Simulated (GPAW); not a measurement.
# 1T-NiO2 monolayer in an electric field, part 2 of 2

Wanted: the out-of-plane polarisability of 1T-NiO2 monolayer.

GPAW 26.7.0; GPAW, PAW setups; layer in a repeated cell with vacuum, relaxation of atoms and in-plane cell (the session's first sound run).

So far, dipole along the normal (e·Å): step 2 (relaxing the atoms) 2.5e-4; step 3 (plane waves, PBE) 3.9e-4; step 4 (field on) -0.0233; step 5 (In a field) -0.0116.

## 7. Field on

Level of this step: GPAW, PAW setups; slab in vacuum (GPAW).

Contents of run.py:

```python
import json
import numpy as np
from ase import Atoms
from gpaw import GPAW, PW
from gpaw.external import ConstantElectricField

slab = Atoms(
    ['O', 'Ni', 'O'],
    positions=[
        [1.39939, 0.80794, 7.00000],
        [-0.00000, -0.00000, 7.96872],
        [-0.00000, 1.61588, 8.93744]],
    cell=[[2.79879, -0.0, 0.0], [-1.39939, 2.42382, 0.0], [0.0, 0.0, 15.9374]],
    pbc=[True, True, False])

slab.calc = GPAW(mode=PW(500), xc='PBE', kpts={'size': (12, 12, 1), 'gamma': True},
                 occupations={'name': 'fermi-dirac', 'width': 0.05}, nbands='160%',
                 convergence={'density': 1e-05}, maxiter=200,
                 poissonsolver={'dipolelayer': 'xy'},
                 external=ConstantElectricField(0.05, [0, 0, 1]),
                 symmetry={'tolerance': 1e-3}, txt='slab.txt')
result = {}
energy = slab.get_potential_energy()
fermi = slab.calc.get_fermi_level()
v = slab.calc.get_electrostatic_potential().mean((0, 1)) - fermi
n = slab.calc.get_pseudo_density().mean((0, 1))
L = slab.cell[2, 2]
z = np.arange(len(v)) * L / len(v)
low, high = slab.positions[:, 2].min(), slab.positions[:, 2].max()
below, above = np.interp([low - 4.8, high + 4.8], z, v)
slopes = [np.interp(x, z, np.gradient(v, z)) for x in (low - 4.8, high + 4.8)]
eps = np.array([[slab.calc.get_eigenvalues(k, s) for k in range(len(slab.calc.get_ibz_k_points()))]
                for s in range(slab.calc.get_number_of_spins())]) - fermi
top, bottom = eps[eps < 0].max(), eps[eps > 0].min()
dipole = slab.get_dipole_moment()[2]
print(f'energy {energy:.4f} eV, Fermi level {fermi:.4f} eV, dipole {dipole:.5f} e A')
print(f'potential 4.8 A off the faces, from the Fermi level: lower {below:.4f} eV, upper {above:.4f} eV')
print(f'slope of the potential there: lower {slopes[0]:.5f}, upper {slopes[1]:.5f} eV/A')
print(f'nearest levels on the mesh: {top:.4f} and {bottom:.4f} eV')
print('magnetic moment', round(slab.get_magnetic_moment(), 3))
result.update(energy=energy, fermi=fermi, dipole=dipole, below=below, above=above, slopes=slopes, edges=[top, bottom],
              z=z.tolist(), v=v.tolist(), n=n.tolist(), positions=slab.positions.tolist(),
              forces=slab.get_forces(apply_constraint=False).tolist(), moments=slab.get_magnetic_moments().tolist())
json.dump(result, open('result.json', 'w'))
```

Command:

```
$ OMP_NUM_THREADS=1 OPENBLAS_NUM_THREADS=1 python run.py
```

What it wrote:

```text
energy -18.7747 eV, Fermi level -4.2436 eV, dipole 0.00581 e A
potential 4.8 A off the faces, from the Fermi level: lower 7.5469 eV, upper 7.3918 eV
slope of the potential there: lower -0.00217, upper 0.00217 eV/A
nearest levels on the mesh: -0.6923 and 0.6661 eV
magnetic moment 0.0
```

It took 68 s on 1 thread of Arm Neoverse V2, shared host; peak memory 0.28 GiB.

Electrostatic potential energy of an electron (without an applied field's), less the Fermi level, planar mean against z:

z (Å), electrostatic potential energy of an electron (without an applied field's), less the Fermi level, planar mean (eV) and a bar from the least value:
```
      0.0        7.5 ##############################
      0.5        7.5 ##############################
      1.0        7.5 ##############################
      1.5        7.5 ##############################
      2.0        7.5 ##############################
      2.5        7.5 ##############################
      3.0        7.5 ##############################
      3.5        7.5 ##############################
      4.0        7.5 ##############################
      4.5        7.5 ##############################
      5.0        7.5 ##############################
      5.5        7.4 ##############################
      6.0        6.8 #############################
      6.5        2.7 ########################
      7.0      -11.9 ####
      7.5       -9.2 ########
      8.0      -15.4 
      8.5       -8.9 ########
      9.0      -11.0 ######
      9.5        3.6 #########################
     10.0        6.8 #############################
     10.5        7.3 ##############################
     11.0        7.4 ##############################
     11.5        7.4 ##############################
     12.0        7.4 ##############################
     12.5        7.4 ##############################
     13.0        7.4 ##############################
     13.5        7.4 ##############################
     14.0        7.4 ##############################
     14.5        7.4 ##############################
     15.0        7.4 ##############################
     15.5        7.4 ##############################
```

## 8. Field on

Edit run.py of step 7 so:

```diff
@@ -19,3 +19,3 @@
                  poissonsolver={'dipolelayer': 'xy'},
-                 external=ConstantElectricField(0.05, [0, 0, 1]),
+                 external=ConstantElectricField(0.1, [0, 0, 1]),
                  symmetry={'tolerance': 1e-3}, txt='slab.txt')
```

What it wrote:

```text
energy -18.7752 eV, Fermi level -4.2437 eV, dipole 0.01163 e A
potential 4.8 A off the faces, from the Fermi level: lower 7.6246 eV, upper 7.3145 eV
slope of the potential there: lower -0.00217, upper 0.00217 eV/A
nearest levels on the mesh: -0.6923 and 0.6661 eV
magnetic moment 0.0
```

Run time: 65 s. Hardware: 1 thread; peak memory 0.28 GiB.

Table of electrostatic potential energy of an electron (without an applied field's), less the Fermi level, planar mean by z:

```
z (Å)  electrostatic potential energy of an electron (without an applied field's), less the Fermi level, planar mean (eV)
  0.0                                                                                                                7.47
  0.5                                                                                                                7.63
  1.0                                                                                                                7.63
  1.5                                                                                                                7.62
  2.0                                                                                                                7.62
  2.5                                                                                                                7.62
  3.0                                                                                                                7.62
  3.5                                                                                                                7.62
  4.0                                                                                                                7.62
  4.5                                                                                                                7.62
  5.0                                                                                                                7.60
  5.5                                                                                                                7.51
  6.0                                                                                                                6.91
  6.5                                                                                                                2.76
  7.0                                                                                                               -11.9
  7.5                                                                                                               -9.20
  8.0                                                                                                               -15.4
  8.5                                                                                                               -8.90
  9.0                                                                                                               -11.1
  9.5                                                                                                                3.58
 10.0                                                                                                                6.76
 10.5                                                                                                                7.22
 11.0                                                                                                                7.30
 11.5                                                                                                                7.31
 12.0                                                                                                                7.31
 12.5                                                                                                                7.31
 13.0                                                                                                                7.31
 13.5                                                                                                                7.31
 14.0                                                                                                                7.31
 14.5                                                                                                                7.31
 15.0                                                                                                                7.32
 15.5                                                                                                                7.32
```

The dipole is now 0.0116 e Å, against 3.9e-4 in the run without a field.

## 9. Field on

Edit run.py of step 8 so:

```diff
@@ -19,3 +19,3 @@
                  poissonsolver={'dipolelayer': 'xy'},
-                 external=ConstantElectricField(0.1, [0, 0, 1]),
+                 external=ConstantElectricField(0.2, [0, 0, 1]),
                  symmetry={'tolerance': 1e-3}, txt='slab.txt')
```

What it wrote:

```text
energy -18.7769 eV, Fermi level -4.2443 eV, dipole 0.02326 e A
potential 4.8 A off the faces, from the Fermi level: lower 7.7805 eV, upper 7.1601 eV
slope of the potential there: lower -0.00217, upper 0.00217 eV/A
nearest levels on the mesh: -0.6922 and 0.6660 eV
magnetic moment 0.0
```

Wall time 67 s (1 thread); peak memory 0.28 GiB.

The dipole is now 0.0233 e Å, against 3.9e-4 in the run without a field.

## 10. Field on

Edit run.py of step 9 so:

```diff
@@ -19,3 +19,3 @@
                  poissonsolver={'dipolelayer': 'xy'},
-                 external=ConstantElectricField(0.2, [0, 0, 1]),
+                 external=ConstantElectricField(0.3, [0, 0, 1]),
                  symmetry={'tolerance': 1e-3}, txt='slab.txt')
```

What it wrote:

```text
energy -18.7798 eV, Fermi level -4.2453 eV, dipole 0.03489 e A
potential 4.8 A off the faces, from the Fermi level: lower 7.9370 eV, upper 7.0063 eV
slope of the potential there: lower -0.00218, upper 0.00217 eV/A
nearest levels on the mesh: -0.6920 and 0.6659 eV
magnetic moment 0.0
```

It took 65 s on 1 thread; peak memory 0.28 GiB.

The dipole is now 0.0349 e Å, against 3.9e-4 in the run without a field.

## 11. The series

The members are put on one axis.

This step: induced dipole against applied field (GPAW 26.7.0).

The dipole along the normal by field:

```
field (V/Å)  dipole along the normal (e·Å)
     -0.200                        -0.0233
     -0.100                        -0.0116
     -0.050                       -0.00581
      0.000                         3.9e-4
      0.050                        0.00581
      0.100                         0.0116
      0.200                         0.0233
      0.300                         0.0349
```

## 12. Summary of results

```json
{"work function, upper and lower face (Fermi level placed in the gap by the smearing)": "7.465 and 7.474 eV", "ionisation energy from the upper face (highest filled level on the mesh)": "8.16 eV", "electron affinity from the upper face (lowest empty Kohn-Sham level on the mesh)": "6.80 eV", "dipole along the normal": "3.9e-4 e Å, near the numerical noise", "induced dipole per field": "0.116 e Å per V/Å", "out-of-plane polarisability per area, α/(ε0 A)": "3.10 Å"}
```

In words: The field induces 0.116 e Å per V/Å, a polarisable thickness α/(ε0 A) of 3.10 Å beside 1.94 Å between the outermost nuclei. A perfect conductor would give the distance between its two image planes; a dielectric of thickness t gives t(1 - 1/ε). The levels nearest the Fermi level on the mesh lie 1.36 eV apart, so the slab is gapped there: the smearing puts the Fermi level inside the gap, and from either face the ionisation energy is the work function plus 0.69 eV. Both are Kohn-Sham levels on the mesh, and semilocal gaps are too small, so the affinity tends to come out too large and the ionisation energy too small. The induced dipole is linear in the field over this range. The starting lattice was a guess from atomic radii; the relaxation moved it by 8 %. The small printed dipole stands for a step of -10 meV from the lower to the upper face, and the probes find -8.3 meV; values this small are near the numerical noise of both. The runs had no spin polarisation, so a magnetic state, which thin layers of d-metal atoms can have, wasn't tested. The layer's cell and atoms come from the relaxation; spin-orbit coupling and temperature are left out.

[Logs are printed without paths, hosts, clocks, repeated set-up lines and the standing remarks that a program may print on its own settings, such as how far it seeks lower states.]

[Hosts, paths, dates, database ids (printed as entryN), source tags and the programs' standing remarks are cut or masked in the printed files.]
